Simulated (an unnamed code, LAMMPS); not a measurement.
# Amorphous carbon (208 atoms) in motion, part 2 of 3

Wanted: a short trajectory of amorphous carbon (208 atoms) with its pair distributions.

unnamed code; Kohn-Sham DFT, PBE, PAW (set soft_2), plane waves.

The cell: 208 C. The quench rate of 200 K/ps is many orders above laboratory rates. The starting topology of bonds comes from the classical model. The Brillouin zone is sampled at Γ only, in a cell whose shortest periodic width is 12 Å.

So far. Step 3 (Single point at the start): Neighbours are counted within 1.85 Å (C-C).

## Step 4: Dynamics started at 300 K

A Nosé–Hoover thermostat steers the temperature while disturbing the dynamics little. The time step is 1.0 fs.

Contents of input.yaml:

```yaml
crystal:
  lattice:
    - [11.6422, 0.0, 0.0]
    - [0.0, 11.6422, 0.0]
    - [0.0, 0.0, 11.6422]
  atoms:
    [... the 208 atom lines of step 3 ...]
kpoints:
  mp_grid: { grid: [1, 1, 1] }
hamiltonian:
  xc: pbe
scf:
  occupations: { method: fermi_dirac, width: 0.025 }
output:
  forces: true
md:
  timestep: 1.0
  n_steps: 110
  ensemble: nvt_nose_hoover
  temperature: 300
  initial_velocities: maxwell_boltzmann
  seed: 2856
```

Launch:

```
$ dft run input.yaml --threads 4 --pin off --max-ram 8192MiB --backend cpu --events-out ev --progress --plain --runs-dir out
```

Numbers of over 12 decimals in the logs are rounded to 6 here.

The program printed:

```text
Warning: md: disabling space-group detection — thermal motion breaks the input geometry's symmetry, so no spatial operation reduces the k-mesh or symmetrises the density; time reversal is kept, so that k and −k are solved as one point where they differ and the mesh holds both, and exact exchange and, on two spinor components, a DFT+U term hold to it where the run has them: [...]
[...]
Crystal: 208 atoms, lattice volume = 1577.993 Å³
Basis set: ecut = 420 eV, 31031 PW (Γ), exchange–correlation on 160×160×160 points (8 copies of the dense FFT grid, shifted against one another)
Bands: 624, of which v1, the nominal top of the filled ones, is band 416 counted from 1 (415 counted from 0)
Symmetry: 1 space group operations
k-points: 1
[...]
SCF iter   1: F=—  HF=-51979.037300 eV  |F-HF|=—  |Δ(HF+E_count)|=         —  Δρ=1.56e-2  dr2=7.18e0  ethr=1.77e-3  ⟨swp⟩=6.0  Hψ=2509  notcnv=0  defer=173
[...]
SCF iter  11: F=-51978.106270 eV  HF=-51978.106270 eV  |F-HF|=1.17e-8  |Δ(HF+E_count)|=   2.09e-8  Δρ=8.81e-7  dr2=3.20e-8  ethr=1.20e-11  ⟨swp⟩=3.0  Hψ=1419  notcnv=0
SCF 1 converged in 11 iterations: F = -51978.106270 eV  dr2 = 3.20e-8
[...]
md step     0: t =     0.00 fs  T =   300.0 K  F+E_penalty+E_count = -51978.10626973 eV  E_kin = 8.027046 eV  conserved = -51970.07922380 eV  (11 SCF iters)
[...]
md step     1: t =     1.00 fs  T =   313.6 K  F+E_penalty+E_count = -51978.47321984 eV  E_kin = 8.390598 eV  conserved = -51970.08261220 eV  (8 SCF iters)
[...]
md step     2: t =     2.00 fs  T =   356.1 K  F+E_penalty+E_count = -51979.62054514 eV  E_kin = 9.527872 eV  conserved = -51970.09254739 eV  (9 SCF iters)
md step     3: t =     3.00 fs  T =   421.8 K  F+E_penalty+E_count = -51981.39316100 eV  E_kin = 11.284755 eV  conserved = -51970.10772735 eV  (9 SCF iters)
md step     4: t =     4.00 fs  T =   501.8 K  F+E_penalty+E_count = -51983.55529766 eV  E_kin = 13.426897 eV  conserved = -51970.12603242 eV  (9 SCF iters)
md step     5: t =     5.00 fs  T =   585.8 K  F+E_penalty+E_count = -51985.82526784 eV  E_kin = 15.674272 eV  conserved = -51970.14466435 eV  (5 SCF iters)
md step     6: t =     6.00 fs  T =   663.3 K  F+E_penalty+E_count = -51987.92110450 eV  E_kin = 17.746787 eV  conserved = -51970.16025118 eV  (5 SCF iters)
md step     7: t =     7.00 fs  T =   725.7 K  F+E_penalty+E_count = -51989.61434208 eV  E_kin = 19.417953 eV  conserved = -51970.16924687 eV  (5 SCF iters)
md step     8: t =     8.00 fs  T =   768.7 K  F+E_penalty+E_count = -51990.78433303 eV  E_kin = 20.568366 eV  conserved = -51970.16911996 eV  (5 SCF iters)
md step     9: t =     9.00 fs  T =   793.1 K  F+E_penalty+E_count = -51991.45433527 eV  E_kin = 21.220213 eV  conserved = -51970.16019195 eV  (5 SCF iters)
md step    10: t =    10.00 fs  T =   804.5 K  F+E_penalty+E_count = -51991.78237725 eV  E_kin = 21.526999 eV  conserved = -51970.14674325 eV  (9 SCF iters)
md step    11: t =    11.00 fs  T =   811.3 K  F+E_penalty+E_count = -51991.99332320 eV  E_kin = 21.707009 eV  conserved = -51970.13532039 eV  (5 SCF iters)
md step    12: t =    12.00 fs  T =   820.3 K  F+E_penalty+E_count = -51992.27943845 eV  E_kin = 21.947592 eV  conserved = -51970.13065716 eV  (6 SCF iters)
md step    13: t =    13.00 fs  T =   834.7 K  F+E_penalty+E_count = -51992.72796980 eV  E_kin = 22.335093 eV  conserved = -51970.13313966 eV  (5 SCF iters)
md step    14: t =    14.00 fs  T =   853.8 K  F+E_penalty+E_count = -51993.31260412 eV  E_kin = 22.845341 eV  conserved = -51970.13986215 eV  (5 SCF iters)
md step    15: t =    15.00 fs  T =   873.9 K  F+E_penalty+E_count = -51993.93571760 eV  E_kin = 23.383641 eV  conserved = -51970.14716200 eV  (5 SCF iters)
md step    16: t =    16.00 fs  T =   891.0 K  F+E_penalty+E_count = -51994.48452730 eV  E_kin = 23.839293 eV  conserved = -51970.15254466 eV  (5 SCF iters)
md step    17: t =    17.00 fs  T =   901.6 K  F+E_penalty+E_count = -51994.87105220 eV  E_kin = 24.125024 eV  conserved = -51970.15543465 eV  (5 SCF iters)
md step    18: t =    18.00 fs  T =   904.1 K  F+E_penalty+E_count = -51995.04435299 eV  E_kin = 24.190073 eV  conserved = -51970.15640631 eV  (5 SCF iters)
md step    19: t =    19.00 fs  T =   897.6 K  F+E_penalty+E_count = -51994.98558722 eV  E_kin = 24.016646 eV  conserved = -51970.15576507 eV  (5 SCF iters)
md step    20: t =    20.00 fs  T =   882.6 K  F+E_penalty+E_count = -51994.70471999 eV  E_kin = 23.616743 eV  conserved = -51970.15331404 eV  (9 SCF iters)
md step    21: t =    21.00 fs  T =   860.8 K  F+E_penalty+E_count = -51994.24279197 eV  E_kin = 23.033424 eV  conserved = -51970.14915136 eV  (5 SCF iters)
md step    22: t =    22.00 fs  T =   834.9 K  F+E_penalty+E_count = -51993.66988019 eV  E_kin = 22.338175 eV  conserved = -51970.14397247 eV  (5 SCF iters)
md step    23: t =    23.00 fs  T =   808.0 K  F+E_penalty+E_count = -51993.07428558 eV  E_kin = 21.620240 eV  conserved = -51970.13862527 eV  (5 SCF iters)
[...]
md step   103: t =   103.00 fs  T =   743.7 K  F+E_penalty+E_count = -52001.57367335 eV  E_kin = 19.898154 eV  conserved = -51970.18208907 eV  (6 SCF iters)
md step   104: t =   104.00 fs  T =   754.5 K  F+E_penalty+E_count = -52002.01601748 eV  E_kin = 20.189153 eV  conserved = -51970.18893079 eV  (6 SCF iters)
md step   105: t =   105.00 fs  T =   760.9 K  F+E_penalty+E_count = -52002.33566819 eV  E_kin = 20.358644 eV  conserved = -51970.19262415 eV  (7 SCF iters)
md step   106: t =   106.00 fs  T =   760.6 K  F+E_penalty+E_count = -52002.47752286 eV  E_kin = 20.352157 eV  conserved = -51970.19350212 eV  (6 SCF iters)
md step   107: t =   107.00 fs  T =   753.5 K  F+E_penalty+E_count = -52002.43371947 eV  E_kin = 20.162462 eV  conserved = -51970.19222422 eV  (6 SCF iters)
md step   108: t =   108.00 fs  T =   740.8 K  F+E_penalty+E_count = -52002.23403599 eV  E_kin = 19.820199 eV  conserved = -51970.18923429 eV  (7 SCF iters)
md step   109: t =   109.00 fs  T =   724.5 K  F+E_penalty+E_count = -52001.93781148 eV  E_kin = 19.385307 eV  conserved = -51970.18498787 eV  (6 SCF iters)
[...]
md step   110: t =   110.00 fs  T =   707.8 K  F+E_penalty+E_count = -52001.62522325 eV  E_kin = 18.937818 eV  conserved = -51970.18020044 eV  (13 SCF iters)
SCF converged after 13 iterations
Free energy (F): -52001.625223 eV
[...]
Internal energy: -52001.531806 eV  (E = F + TS)
E sigma→0 (E₀):  -52001.578514 eV
Entropy (-TS):   -0.093418 eV (-0.449 meV/atom)
Fermi energy:    9.071394 eV
[...]
--- Forces (eV/Å), atoms counted from 1 ---
  atom   1  C      2.78479362     0.78692827    -0.59534499
  atom   2  C      1.31820775    -0.23280178    -0.21812050
  atom   3  C     -0.76659880    -0.96609213    -0.40724764
  atom   4  C     -1.25380377     0.83230900     1.42882485
  atom   5  C     -2.05127440     0.36097205     0.87474524
  atom   6  C      0.63893983    -0.55534885     0.36543445
  atom   7  C      0.86468441    -1.19487444     0.64981596
  atom   8  C     -1.50019794     1.91532796    -1.24541719
  atom   9  C     -1.20100657     1.96930964     0.34638212
  atom  10  C      2.89558655     0.38006073    -1.74631169
  atom  11  C     -0.15917556     0.50673788     0.73033978
  atom  12  C      0.03518573     1.57419690    -0.04089682
  atom  13  C     -0.47842155    -1.88134222     1.35881603
  atom  14  C     -0.05192012     0.50354347    -0.27919363
[...]
atom 207  C      0.95968567     0.55093532    -1.39909923
  atom 208  C     -0.01677961     0.71813328     0.57327885
  max |Σ_I F_I| component: 1.33e-4 eV/Å
--- MD trajectory: 110 steps, t = 0.0 → 110.0 fs ---
  final state: T = 707.8 K   F+E_penalty+E_count = -52001.62522325 eV   E_kin = 18.937818 eV
  conserved energy: peak-to-peak 1.143e-1 eV (5.494e-4 eV/atom) over 110.0 fs
```

The job ended after 35 min (4 threads of Arm Neoverse V2, shared host; peak memory 2.8 GiB).

The program notes that it switched symmetry off.

Rows from the run:

| time (fs) | T (K) | potential (meV/atom) | conserved (meV/atom) |
| --- | --- | --- | --- |
| 0.0 | 300 | 0.0 | 0.00 |
| 7.0 | 726 | -55.3 | -0.43 |
| 15.0 | 874 | -76.1 | -0.33 |
| 22.0 | 835 | -74.8 | -0.31 |
| 29.0 | 776 | -71.4 | -0.32 |
| 37.0 | 814 | -80.9 | -0.32 |
| 44.0 | 827 | -86.5 | -0.39 |
| 51.0 | 775 | -83.4 | -0.37 |
| 59.0 | 752 | -84.8 | -0.34 |
| 66.0 | 734 | -86.7 | -0.38 |
| 73.0 | 791 | -98.4 | -0.49 |
| 81.0 | 708 | -92.7 | -0.36 |
| 88.0 | 816 | -111.5 | -0.50 |
| 95.0 | 769 | -110.5 | -0.48 |
| 103.0 | 744 | -112.8 | -0.49 |
| 110.0 | 708 | -113.1 | -0.49 |

Mean square displacement from the first frame to the last: C 0.14 Å².

Mean square displacement against time lag:

```
time lag (fs)  mean square displacement (Å²)
          1.0                         1.6e-4
          3.0                        0.00141
          5.0                        0.00383
          7.0                        0.00722
         12.0                         0.0182
         14.0                         0.0229
         16.0                         0.0275
         19.0                         0.0340
         21.0                         0.0381
         23.0                         0.0421
         25.0                         0.0458
         30.0                         0.0548
         32.0                         0.0582
         34.0                         0.0614
         37.0                         0.0657
         39.0                         0.0683
         41.0                         0.0706
         43.0                         0.0727
         48.0                         0.0771
         50.0                         0.0787
         52.0                         0.0804
         55.0                         0.0830
```

Over the second half of 110 fs the temperature averages 757 K with swings of 28 K r.m.s. The conserved energy stays within 0.55 meV/atom, peak to peak. The atoms reach a mean square displacement of 0.14 Å² at the end; the farthest move is 1.46 Å. The mean temperature of 757 K lies well off the 300 K of the input, so the thermostat hasn't yet brought the run to equilibrium. The count of bonds goes from 326 in the first frame to 335 in the last, by one set of cutoffs: 5 pairs passed out of them and 14 came within. The run spans 0.11 ps, too short for its means to be equilibrium values.

## Step 5: Distances and neighbours late in the run

The g(r) is a mean over the second half; what follows it is taken at the last frame.

Bonds before and after, by the cutoffs listed below:

```csv
pair,bonds before,bonds after,mean before (Å),mean after (Å),spread before (Å),spread after (Å)
C-C,326,335,1.503,1.502,0.059,0.089
```

Density 2.63 g/cm³, 7.587 Å³ an atom.

Mean of 15 frames. Pair distribution function in bins of 0.1 Å:

| r (Å) | total |
| --- | --- |
| 1.15 | 0.00 |
| 1.25 | 0.05 |
| 1.35 | 1.12 |
| 1.45 | 3.77 |
| 1.55 | 2.81 |
| 1.65 | 0.70 |
| 1.75 | 0.15 |
| 1.85 | 0.07 |
| 1.95 | 0.04 |
| 2.05 | 0.05 |
| 2.15 | 0.09 |
| 2.25 | 0.32 |
| 2.35 | 1.01 |
| 2.45 | 1.67 |
| 2.55 | 1.92 |
| 2.65 | 1.63 |
| 2.75 | 1.15 |
| 2.85 | 0.94 |
| 2.95 | 0.94 |
| 3.05 | 0.98 |
| 3.15 | 0.95 |
| 3.25 | 0.95 |
| 3.35 | 0.96 |
| 3.45 | 1.01 |
| 3.55 | 1.01 |
| 3.65 | 1.05 |
| 3.75 | 1.14 |
| 3.85 | 1.17 |
| 3.95 | 1.01 |
| 4.05 | 0.91 |
| 4.15 | 0.90 |
| 4.25 | 0.92 |
| 4.35 | 0.93 |
| 4.45 | 0.97 |
| 4.55 | 0.98 |
| 4.65 | 0.99 |
| 4.75 | 1.04 |
| 4.85 | 1.03 |
| 4.95 | 1.01 |
| 5.05 | 1.01 |
| 5.15 | 0.99 |
| 5.25 | 0.98 |
| 5.35 | 0.98 |
| 5.45 | 0.97 |

Bonds by pair of elements; cutoffs follow the first minimum of g(r), held within bounds set by covalent radii, and pairs that aren't listed don't count as bonded:

```
pair A-B  cutoff (Å)  bonds  mean length (Å)  spread (Å)  shortest (Å)  B about A  A about B
     C-C        1.85    335             1.50       0.089          1.31       3.22       3.22
```

How many atoms have how many bonded neighbours:

| element | mean | 2 | 3 | 4 |
| --- | --- | --- | --- | --- |
| C | 3.22 | 1 | 160 | 47 |

Bond angles, per cent of each kind in bins of 5°:

| angle (°) | C-C-C |
| --- | --- |
| 55–60 | 0.4 |
| 60–65 | 0.3 |
| 65–70 | 0.1 |
| 70–75 | 0.0 |
| 75–80 | 0.1 |
| 80–85 | 0.4 |
| 85–90 | 1.1 |
| 90–95 | 2.5 |
| 95–100 | 4.2 |
| 100–105 | 6.6 |
| 105–110 | 13.5 |
| 110–115 | 19.7 |
| 115–120 | 16.6 |
| 120–125 | 14.7 |
| 125–130 | 10.4 |
| 130–135 | 6.0 |
| 135–140 | 2.5 |
| 140–145 | 0.7 |
| 145–150 | 0.1 |
| 150–155 | 0.1 |
| 155–160 | 0.1 |

Bond angles (no mean is given where the spread exceeds 20°):

```csv
angle,count,mean (°),spread (°)
C-C-C,763,115,12.2
```

Bond length by coordination (bonds to H left out):

| element | coordination | atoms | mean bond length (Å) |
| --- | --- | --- | --- |
| C | 2 | 1 | 1.36 |
| C | 3 | 160 | 1.48 |
| C | 4 | 47 | 1.56 |

Rings of the network by King's shortest-path rule, up to 12 atoms, one path for each pair of neighbours; H, halogens, alkali and alkaline-earth atoms are left out, and the last column divides by all other atoms, bonded or not:

```csv
ring size (atoms),rings,per network atom
3,2,0.01
4,2,0.01
5,18,0.087
6,25,0.12
7,37,0.178
8,37,0.178
9,48,0.231
10,25,0.12
11,10,0.048
12,1,0.005
```

With the cutoffs above, 77 % of C atoms have 3 bonded neighbours. The C-C-C angle averages 115° with a spread of 12°. Read as hybridisation, 23 % of the carbon is sp3 and 77 % sp2. Bonds at C atoms with 3 neighbours average 1.48 Å, against 1.56 Å at those with 4. Rings of 9 atoms are the most common (23 % of those counted); sizes run from 3 to 12, where the search stops.

[end of part 2 of 3]

[Logs are printed without paths, hosts, clocks, repeated set-up lines and the standing remarks that a program may print on its own settings, such as how far it seeks lower states.]

[Hosts, paths, dates, database ids (printed as entryN), source tags and the programs' standing remarks are cut or masked in the printed files.]
